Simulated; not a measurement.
**Surface bands of Ta(111), 9 layers, H below**

Aim: the slab bands of Ta(111), 9 layers, H below, with their weight on the outer layers.

Main program and level: unnamed code; plane-wave DFT, PBE, built-in PAW, in the first sound run; inputs show where later runs differ.

**1. Set-up**

The cell holds 10 atoms: 9 Ta and 1 H. Its edges and angles: a = 4.681 Å, b = 4.681 Å, c = 26.544 Å, α = 90.0°, β = 90.0°, γ = 60.0°. Vacuum lies along c.

**2. Relaxation**

The structure is relaxed first, because levels and dipoles at a surface follow the positions of the outer atoms.

File input.yaml:

```yaml
crystal:
  lattice:
    - [4.6810468915, 0.0, 0.0]
    - [2.3405234457, 4.0539055243, 0.0]
    - [0.0, 0.0, 26.5441175641]
  atoms:
    - { symbol: Ta, position: [0.3333333333, 0.3333333333, 0.3729639901] }
    - { symbol: Ta, position: [0.6666666667, 0.6666666667, 0.4089612197] }
    - { symbol: Ta, position: [0.0, 0.0, 0.4449584494] }
    - { symbol: Ta, position: [0.3333333333, 0.3333333333, 0.480955679] }
    - { symbol: Ta, position: [0.6666666667, 0.6666666667, 0.5169529086] }
    - { symbol: Ta, position: [0.0, 0.0, 0.5529501383] }
    - { symbol: Ta, position: [0.3333333333, 0.3333333333, 0.5889473679] }
    - { symbol: Ta, position: [0.6666666667, 0.6666666667, 0.6249445976] }
    - { symbol: Ta, position: [0.0, 0.0, 0.6609418272] }
    - { symbol: H, position: [0.0, 0.0, 0.3390581728] }
kpoints:
  mp_grid: { grid: [12, 12, 1] }
hamiltonian:
  xc: pbe
scf:
  occupations: { method: fermi_dirac, width: 0.1 }
  convergence: { dr2_threshold: 1.0e-08 }
efield:
  axis: 3
  dipole_correction: true
  ramp_position: 0.97
  ramp_width: 0.06
relax:
  f_tol: 0.01
  max_steps: 60
  constraints: [{ sites: [2, 3, 4, 5] }]
output:
  write_potential: true
  write_density: true
  volumetric_format: npy
```

The run is started by

```
> dft run input.yaml --threads 4 --pin off --max-ram 6144MiB --backend cpu --events-out ev --progress --plain --runs-dir out
```

Numbers of over 12 decimals in the logs are rounded to 6 here.

The program printed:

```text
Engine: dft, aarch64-unknown-linux-gnu
Pseudopotentials: kind: paw
Pseudopotential: Ta, paw, valence charge 13, recommended cutoff 420 eV (normal), Ta.paw
Pseudopotential: H, paw, valence charge 1, recommended cutoff 420 eV (normal), H.paw
Functional definition: PBE
  parameter kappa = 0.804
  parameter beta = 0.066725
  exchange = pbe_x(kappa = kappa, mu = beta*pi^2/3)
  correlation = pbe_c(beta = beta)
Crystal: 10 atoms, lattice volume = 503.715 Å³
Basis set: ecut = 420 eV, 9827 PW (Γ), exchange–correlation on 64×64×360 points (8 copies of the dense FFT grid, shifted against one another)
Bands: 71, of which v1, the nominal top of the filled ones, is band 59 counted from 1 (58 counted from 0)
Symmetry: 6 space group operations
Space group: P3m1 (ITA 156), of the structure as read, at distance tolerance 8.0e-5 Å
k-points: 19 of 144 (time reversal used)
Non-local potential: Ta, projectors of the file, l = 0: 3, l = 1: 2, l = 2: 2, l = 3: 1
Non-local potential: H, projectors of the file, l = 0: 2, l = 1: 1
PAW form: soft (Blöchl's): semilocal exchange-correlation on the pseudo side does not see the compensation charge
PAW one-centre angular grid: Ta, 590 points (default); XC on 64 Gauss nodes
PAW one-centre angular grid: H, 110 points (default); XC on 64 Gauss nodes
Initial density: superposition of atomic densities (neutral atoms: chi_scale 0, normalization atom), corrected by the library's trained network
Initial wavefunctions: pseudopotential atomic-orbital guess
Functional: x = pbe(κ = 0.804, μ = 0.219515), c = pbe(β = 0.066725)
SCF iter   1: F=—  HF=-89398.431691 eV  |F-HF|=—  |Δ(HF+E_count)|=         —  Δρ=6.60e-3  dr2=5.43e0  ethr=1.77e-3  p=0.011 e·Å  D=3.95e-3 V/Å  ΔV_dip=-0.10 eV  dr2_dipole=2.45e0  V_vac-E_F(+/−)=3.98/4.08 eV  ⟨swp⟩=10.8  Hψ=6466  notcnv=0
efield: sawtooth ramp at fractional position 0.9700 (set: `efield.ramp_position`, or a place that a band, a saddle search or an elastic batch's reference lends), width 0.0600; the density the first Hamiltonian is built on has a dipole p = 0.011 e·Å; the dipole correction subtracts the counter field D = 3.95e-3 V/Å, which shifts the + side's vacuum level by -0.10 eV against the − side's; the planar-averaged density in the ramp window peaks in size at 1.4e-5 e/Å³
preconditioner: auto → LDOS  [metal: Δε(μ)=0.019 eV  Ē_g=3.390 eV  σ=0.100 eV  W_gap=0.05  n_scr=96 (ndim 8)  ℏωp=11.2 eV  f_vac=0.570  D(μ)=12.72/eV (n_scr^D=96)  β→1.0]
SCF iter   2: F=—  HF=-89398.354185 eV  |F-HF|=—  |Δ(HF+E_count)|=   7.75e-2  Δρ=1.64e-3  dr2=5.66e-2  ethr=1.77e-3  p=0.067 e·Å  D=2.41e-2 V/Å  ΔV_dip=-0.64 eV  dr2_dipole=1.74e-2  V_vac-E_F(+/−)=3.55/4.19 eV  ⟨swp⟩=2.2  Hψ=1605  notcnv=0
SCF iter   3: F=—  HF=-89398.351604 eV  |F-HF|=—  |Δ(HF+E_count)|=   2.58e-3  Δρ=6.14e-4  dr2=9.50e-3  ethr=4.80e-5  p=0.063 e·Å  D=2.28e-2 V/Å  ΔV_dip=-0.60 eV  dr2_dipole=3.00e-3  V_vac-E_F(+/−)=3.55/4.15 eV  ⟨swp⟩=2.0  Hψ=2057  notcnv=0
SCF iter   4: F=—  HF=-89398.351092 eV  |F-HF|=—  |Δ(HF+E_count)|=   5.12e-4  Δρ=1.46e-4  dr2=3.56e-4  ethr=8.05e-6  p=0.067 e·Å  D=2.39e-2 V/Å  ΔV_dip=-0.64 eV  dr2_dipole=2.71e-5  V_vac-E_F(+/−)=3.52/4.15 eV  ⟨swp⟩=2.2  Hψ=1688  notcnv=0
SCF iter   5: F=—  HF=-89398.351119 eV  |F-HF|=—  |Δ(HF+E_count)|=   2.66e-5  Δρ=5.79e-5  dr2=5.88e-5  ethr=3.02e-7  p=0.068 e·Å  D=2.43e-2 V/Å  ΔV_dip=-0.65 eV  dr2_dipole=6.27e-7  V_vac-E_F(+/−)=3.50/4.14 eV  ⟨swp⟩=3.4  Hψ=2784  notcnv=0
SCF iter   6: F=—  HF=-89398.351122 eV  |F-HF|=—  |Δ(HF+E_count)|=   3.20e-6  Δρ=1.55e-5  dr2=3.30e-6  ethr=4.98e-8  p=0.068 e·Å  D=2.45e-2 V/Å  ΔV_dip=-0.65 eV  dr2_dipole=1.99e-8  V_vac-E_F(+/−)=3.49/4.14 eV  ⟨swp⟩=2.1  Hψ=2313  notcnv=0
SCF iter   7: F=—  HF=-89398.351375 eV  |F-HF|=—  |Δ(HF+E_count)|=   2.52e-4  Δρ=4.92e-6  dr2=3.97e-7  ethr=2.80e-9  p=0.068 e·Å  D=2.45e-2 V/Å  ΔV_dip=-0.65 eV  dr2_dipole=3.87e-8  V_vac-E_F(+/−)=3.49/4.14 eV  ⟨swp⟩=2.3  Hψ=2094  notcnv=0
SCF iter   8: F=—  HF=-89398.351375 eV  |F-HF|=—  |Δ(HF+E_count)|=   1.47e-7  Δρ=1.86e-6  dr2=4.31e-8  ethr=3.36e-10  p=0.068 e·Å  D=2.45e-2 V/Å  ΔV_dip=-0.65 eV  dr2_dipole=2.93e-11  V_vac-E_F(+/−)=3.49/4.14 eV  ⟨swp⟩=2.4  Hψ=2328  notcnv=0
SCF iter   9: F=-89398.351375 eV  HF=-89398.351375 eV  |F-HF|=5.25e-9  |Δ(HF+E_count)|=   4.28e-8  Δρ=5.16e-7  dr2=2.83e-9  ethr=8.47e-12  p=0.068 e·Å  D=2.45e-2 V/Å  ΔV_dip=-0.65 eV  dr2_dipole=8.37e-11  V_vac-E_F(+/−)=3.49/4.14 eV  ⟨swp⟩=11.1  Hψ=10113  notcnv=0
SCF 1 converged in 9 iterations: F = -89398.351375 eV  dr2 = 2.83e-9
  greatest PAW one-centre occupation: 1.000 electrons in one spin orbital (limit 2), on the Ta atom at site 7 (counted from 0), in its partial waves of l = 0
relax step   1: F+E_penalty+E_count = -89398.35137474 eV  Δ(F+E_penalty+E_count) = +0.000e0 eV  max|allowed force component| = 1.940e0 eV/Å  Δτ_max = 0.0000 Å  (9 SCF iters, accepted)
Initial density: handed on by an earlier stage of this run
Initial wavefunctions: those handed on with the density
iter 1 solved again at ethr=5.90e-4 eV; its pass at ethr=3.10e-3 eV (dr2=6.96e-1 eV) is discarded
SCF iter   1: F=—  HF=-89399.124931 eV  |F-HF|=—  |Δ(HF+E_count)|=         —  Δρ=8.62e-3  dr2=8.18e-1  ethr=5.90e-4  p=0.068 e·Å  D=2.45e-2 V/Å  ΔV_dip=-0.65 eV  dr2_dipole=1.24e-1  V_vac-E_F(+/−)=3.55/4.20 eV  ⟨swp⟩=1.9  Hψ=4857  notcnv=0
efield: sawtooth ramp at fractional position 0.9700 (set: `efield.ramp_position`, or a place that a band, a saddle search or an elastic batch's reference lends), width 0.0600; the density the first Hamiltonian is built on has a dipole p = 0.068 e·Å; the dipole correction subtracts the counter field D = 2.45e-2 V/Å, which shifts the + side's vacuum level by -0.65 eV against the − side's; the planar-averaged density in the ramp window peaks in size at 1.9e-6 e/Å³
eigensolver tolerance schedule calibrated: the retry pair's looser diagonalisation under-reported the residual by θ = 0.15 (0.21/decade); ethr = c·dr2/N_el runs at the constant in force after the calibration composes with the one it found (an armed cap, an earlier calibration), c = 2.3e-2
preconditioner: auto → LDOS  [metal: Δε(μ)=0.025 eV  Ē_g=3.565 eV  σ=0.100 eV  W_gap=0.06  n_scr=96 (ndim 8)  ℏωp=11.2 eV  f_vac=0.587  D(μ)=12.76/eV (n_scr^D=96)  β→1.0]
SCF iter   2: F=—  HF=-89399.067037 eV  |F-HF|=—  |Δ(HF+E_count)|=   5.79e-2  Δρ=4.28e-3  dr2=2.35e-1  ethr=1.63e-4  p=0.062 e·Å  D=2.24e-2 V/Å  ΔV_dip=-0.60 eV  dr2_dipole=5.20e-3  V_vac-E_F(+/−)=3.55/4.15 eV  ⟨swp⟩=3.3  Hψ=3270  notcnv=0
[...]
SCF iter   9: F=-89399.287848 eV  HF=-89399.287848 eV  |F-HF|=4.87e-9  |Δ(HF+E_count)|=   6.12e-8  Δρ=6.00e-7  dr2=4.59e-9  ethr=8.47e-12  p=0.026 e·Å  D=9.47e-3 V/Å  ΔV_dip=-0.25 eV  dr2_dipole=4.04e-11  V_vac-E_F(+/−)=3.78/4.03 eV  ⟨swp⟩=11.0  Hψ=10255  notcnv=0
SCF 3 converged in 9 iterations: F = -89399.287848 eV  dr2 = 4.59e-9
relax step   3: F+E_penalty+E_count = -89399.28784789 eV  Δ(F+E_penalty+E_count) = -2.594e-1 eV  max|allowed force component| = 1.186e0 eV/Å  Δτ_max = 0.1950 Å  (9 SCF iters, accepted)
[...]
relax step   4: F+E_penalty+E_count = -89399.51962129 eV  Δ(F+E_penalty+E_count) = -2.318e-1 eV  max|allowed force component| = 1.087e0 eV/Å  Δτ_max = 0.1928 Å  (9 SCF iters, accepted)
[...]
relax step   5: F+E_penalty+E_count = -89399.70408169 eV  Δ(F+E_penalty+E_count) = -1.845e-1 eV  max|allowed force component| = 6.794e-1 eV/Å  Δτ_max = 0.1950 Å  (9 SCF iters, accepted)
[...]
relax step   6: F+E_penalty+E_count = -89399.75743745 eV  Δ(F+E_penalty+E_count) = -5.336e-2 eV  max|allowed force component| = 2.992e-1 eV/Å  Δτ_max = 0.1950 Å  (9 SCF iters, accepted)
[...]
relax step   7: F+E_penalty+E_count = -89399.76385020 eV  Δ(F+E_penalty+E_count) = -6.413e-3 eV  max|allowed force component| = 1.278e-2 eV/Å  Δτ_max = 0.0460 Å  (8 SCF iters, accepted)
SCF iter   1: F=—  HF=-89399.763625 eV  |F-HF|=—  |Δ(HF+E_count)|=         —  Δρ=7.82e-5  dr2=1.68e-4  ethr=2.02e-7  p=-0.007 e·Å  D=-2.49e-3 V/Å  ΔV_dip=0.07 eV  dr2_dipole=5.33e-5  V_vac-E_F(+/−)=3.79/3.72 eV  ⟨swp⟩=2.0  Hψ=2216  notcnv=0
efield: sawtooth ramp at fractional position 0.9700 (set: `efield.ramp_position`, or a place that a band, a saddle search or an elastic batch's reference lends), width 0.0600; the density the first Hamiltonian is built on has a dipole p = -0.007 e·Å; the dipole correction subtracts the counter field D = -2.49e-3 V/Å, which shifts the + side's vacuum level by +0.07 eV against the − side's; the planar-averaged density in the ramp window peaks in size at 3.1e-6 e/Å³
preconditioner: auto → LDOS  [metal: Δε(μ)=0.002 eV  Ē_g=3.667 eV  σ=0.100 eV  W_gap=0.01  n_scr=96 (ndim 8)  ℏωp=11.2 eV  f_vac=0.596  D(μ)=11.84/eV (n_scr^D=82)  β→1.0]
SCF iter   2: F=—  HF=-89399.763612 eV  |F-HF|=—  |Δ(HF+E_count)|=   1.28e-5  Δρ=2.80e-5  dr2=1.14e-5  ethr=1.42e-7  p=-0.007 e·Å  D=-2.59e-3 V/Å  ΔV_dip=0.07 eV  dr2_dipole=4.82e-8  V_vac-E_F(+/−)=3.79/3.72 eV  ⟨swp⟩=1.8  Hψ=1686  notcnv=0
SCF iter   3: F=—  HF=-89399.763626 eV  |F-HF|=—  |Δ(HF+E_count)|=   1.36e-5  Δρ=9.96e-6  dr2=2.08e-6  ethr=9.63e-9  p=-0.007 e·Å  D=-2.58e-3 V/Å  ΔV_dip=0.07 eV  dr2_dipole=3.54e-7  V_vac-E_F(+/−)=3.79/3.72 eV  ⟨swp⟩=3.0  Hψ=2794  notcnv=0
SCF iter   4: F=—  HF=-89399.763871 eV  |F-HF|=—  |Δ(HF+E_count)|=   2.45e-4  Δρ=3.00e-6  dr2=1.88e-7  ethr=1.77e-9  p=-0.007 e·Å  D=-2.59e-3 V/Å  ΔV_dip=0.07 eV  dr2_dipole=3.14e-8  V_vac-E_F(+/−)=3.79/3.72 eV  ⟨swp⟩=2.2  Hψ=1865  notcnv=0
SCF iter   5: F=—  HF=-89399.763871 eV  |F-HF|=—  |Δ(HF+E_count)|=   3.75e-8  Δρ=8.73e-7  dr2=1.03e-8  ethr=1.59e-10  p=-0.007 e·Å  D=-2.60e-3 V/Å  ΔV_dip=0.07 eV  dr2_dipole=1.20e-9  V_vac-E_F(+/−)=3.79/3.72 eV  ⟨swp⟩=1.9  Hψ=1705  notcnv=0
SCF iter   6: F=-89399.763871 eV  HF=-89399.763871 eV  |F-HF|=5.01e-9  |Δ(HF+E_count)|=   2.08e-8  Δρ=2.91e-7  dr2=1.17e-9  ethr=8.47e-12  p=-0.007 e·Å  D=-2.60e-3 V/Å  ΔV_dip=0.07 eV  dr2_dipole=2.86e-11  V_vac-E_F(+/−)=3.79/3.72 eV  ⟨swp⟩=10.3  Hψ=9462  notcnv=0
SCF 8 converged in 6 iterations: F = -89399.763871 eV  dr2 = 1.17e-9
relax step   8: F+E_penalty+E_count = -89399.76387103 eV  Δ(F+E_penalty+E_count) = -2.083e-5 eV  max|allowed force component| = 2.902e-3 eV/Å  Δτ_max = 0.0020 Å  (6 SCF iters, accepted)
NSCF: frozen V_eff on 19 k-points
the band table was solved once a step of the walk had ended and its energy, with any forces and stress, was formed, with the checks that follow a solve (6581 applications of the Hamiltonian). They found nothing against the state; the energy, forces and stress were not computed again (output.eigenvalues in the input reference)
WARN: The output density's exchange-correlation potential varies sharply where the density is thin. Do not read a vacuum level from v_tot or v_xc, or from such a field of the output density. On a cell that repeats whose density bears no net charge and no dipole along the vacuum's axis use v_es (v_loc + v_h of the components); under efield.dipole_correction with no amplitude use v_es + v_field, which holds any externa [...]
SCF converged after 6 iterations
Free energy (F): -89399.763871 eV
Harris-Foulkes:  -89399.763871 eV  (|F-HF|=5.01e-9)
Internal energy: -89399.379626 eV  (E = F + TS)
E sigma→0 (E₀):  -89399.571749 eV
Entropy (-TS):   -0.384245 eV (-38.424 meV/atom)
Fermi energy:    3.628614 eV
Dipole field:    D = -0.002594 V/Å  (p = -0.007221 e·Å, saw-weighted, corrected)
Work function:   Φ+ = 3.7908 eV   Φ− = 3.7219 eV
Levels:          The Fermi level and band energies are counted from a zero that moves with the ramp; work functions are not
--- Per-component energies (eV) ---
  E_band       = -2704.553914
  E_kinetic    = 3301.350337
  E_local      = -142875.339040  (includes V_loc(G=0)·N_el)
  E_nonlocal   = 139.933525
  E_hartree    = 69793.053955
  E_xc         = -1968.630943
  E_vxc        = -1839.400185  (∫ρ·V_xc dr)
  E_paw        = -75570.647791  (= ΣΔE_a)
  E_vpaw       = -1017.334174  (= ΣTr[D̂ρ^β])
  E_aug_tail   = 0.000314  (compensation charges beyond the density's cutoff)
  E_efield     = 0.000009  (sawtooth field / dipole correction)
  E_vefield    = 0.133879  (∫n·V_field dr)
  E_ewald      = 57780.900007
  E_smearing   = -0.384245  (= −TS)
  E_closure    = 0.000000  (closes the sum)
  Σ components = -89399.763871   (vs F -89399.763871, Δ=0.00e0)
--- Forces (eV/Å), atoms counted from 1 ---
  atom   1  Ta     0.00000000     0.00000000     0.00178181
  atom   2  Ta    -0.00000000     0.00000000    -0.00290191
  atom   3  Ta    -0.00000000     0.00000000    -0.97507482
  atom   4  Ta     0.00000000    -0.00000000     1.05711805
  atom   5  Ta    -0.00000000    -0.00000000     0.02437001
  atom   6  Ta    -0.00000000     0.00000000    -0.10441849
  atom   7  Ta     0.00000000     0.00000000    -0.00189822
  atom   8  Ta     0.00000000     0.00000000     0.00191601
  atom   9  Ta    -0.00000000     0.00000000    -0.00132801
  atom  10  H      0.00000000     0.00000000     0.00042821
  max |Σ_I F_I| component: 7.37e-6 eV/Å
--- Band table (eV; the first three rows and the last of 19) ---
  k-point 0: bands = [... 55 lower, 2.8335, 2.8335, 3.3772, 3.6292, 3.6292, 3.6543, 4.0796, 4.0796, ... 8 higher]
  k-point 1: bands = [... 55 lower, 2.8823, 2.9163, 3.4156, 3.6354, 3.6748, 3.7091, 4.0731, 4.1896, ... 8 higher]
  k-point 2: bands = [... 55 lower, 3.1135, 3.2103, 3.4861, 3.6499, 3.7161, 3.8599, 4.0837, 4.4442, ... 8 higher]
  k-point 18: bands = [... 55 lower, 3.1330, 3.2843, 3.3851, 3.4619, 3.5078, 3.6270, 3.7861, 3.8560, ... 8 higher]
--- Relaxed structure (8 steps of the walk, 8 accepted, 0 SCFs on fresh bases) ---
  F+E_penalty+E_count = -89399.76387103 eV   max|allowed force component| = 2.902e-3 eV/Å
  atoms:
    - { symbol: Ta, position: [0.333333, 0.333333, 0.383710] }
    - { symbol: Ta, position: [0.666667, 0.666667, 0.412863] }
    - { symbol: Ta, position: [0.0, 0.0, 0.444958] }
    - { symbol: Ta, position: [0.333333, 0.333333, 0.480956] }
    - { symbol: Ta, position: [0.666667, 0.666667, 0.5169529086] }
    - { symbol: Ta, position: [0.0, 0.0, 0.552950] }
    - { symbol: Ta, position: [0.333333, 0.333333, 0.593323] }
    - { symbol: Ta, position: [0.666667, 0.666667, 0.622221] }
    - { symbol: Ta, position: [-3.965470907200753e-18, 1.982735453600377e-18, 0.651494] }
    - { symbol: H, position: [1.3651871275299722e-17, -6.82593563764986e-18, 0.371585] }
```

Elapsed: 2 min, on 4 threads of Arm Neoverse V2, shared host; peak memory 1.3 GiB.

Step by step:

```tsv
step	energy less that of the first step (eV)	largest force component (eV/Å)
1	0.0000	1.9398
2	-0.6771	1.1290
3	-0.9365	1.1865
4	-1.1682	1.0866
5	-1.3527	0.6794
6	-1.4061	0.2992
7	-1.4125	0.0128
8	-1.4125	0.0029
```

Forces are held to the 6 operations that the run works with; a distortion that breaks them can't arise in this run.

The atoms that moved most (Å):

```tsv
atom	dx	dy	dz	length
H10	0.000	0.000	0.863	0.863
Ta1	0.000	0.000	0.285	0.285
Ta9	0.000	0.000	-0.251	0.251
Ta7	0.000	0.000	0.116	0.116
Ta2	0.000	0.000	0.104	0.104
Ta8	0.000	0.000	-0.072	0.072
```

The relaxed structure:

```cif
data_structure
_symmetry_space_group_name_H-M 'P 1'
_symmetry_Int_Tables_number 1
_cell_length_a 4.6810
_cell_length_b 4.6810
_cell_length_c 26.5441
_cell_angle_alpha 90.000
_cell_angle_beta 90.000
_cell_angle_gamma 60.000
_cell_volume 503.72
loop_
_atom_site_label
_atom_site_type_symbol
_atom_site_fract_x
_atom_site_fract_y
_atom_site_fract_z
_atom_site_occupancy
Ta1 Ta 0.33333 0.33333 0.38371 1
Ta2 Ta 0.66667 0.66667 0.41286 1
Ta3 Ta 0.00000 0.00000 0.44496 1
Ta4 Ta 0.33333 0.33333 0.48096 1
Ta5 Ta 0.66667 0.66667 0.51695 1
Ta6 Ta 0.00000 0.00000 0.55295 1
Ta7 Ta 0.33333 0.33333 0.59332 1
Ta8 Ta 0.66667 0.66667 0.62222 1
Ta9 Ta 0.00000 0.00000 0.65149 1
H10 H 0.00000 0.00000 0.37159 1
```

This step gave:

| Item | Value |
| --- | --- |
| energy at zero smearing | -89399.5717 eV |
| work function, upper face | 3.791 eV |
| work function, lower face | 3.722 eV |
| dipole along the normal | -0.007221 e·Å |
| step between the vacuum levels | 0.06886 eV |

The relaxation took 8 steps and lowered the energy by 1.4 eV; the largest force on the free atoms ends at 0.0029 eV/Å.

The work function of the upper face is 3.79 eV.

[end of part 1 of 3]

[Logs are printed without paths, hosts, clocks, repeated set-up lines and the standing remarks that a program may print on its own settings, such as how far it seeks lower states.]

[Hosts, paths, dates, database ids (printed as entryN), source tags and the programs' standing remarks are cut or masked in the printed files.]

[Maps of the electrostatic potential energy from the program leave out the sawtooth potential of an applied field or a dipole correction, so their vacuum need not be flat; planar profiles and work functions include it.]
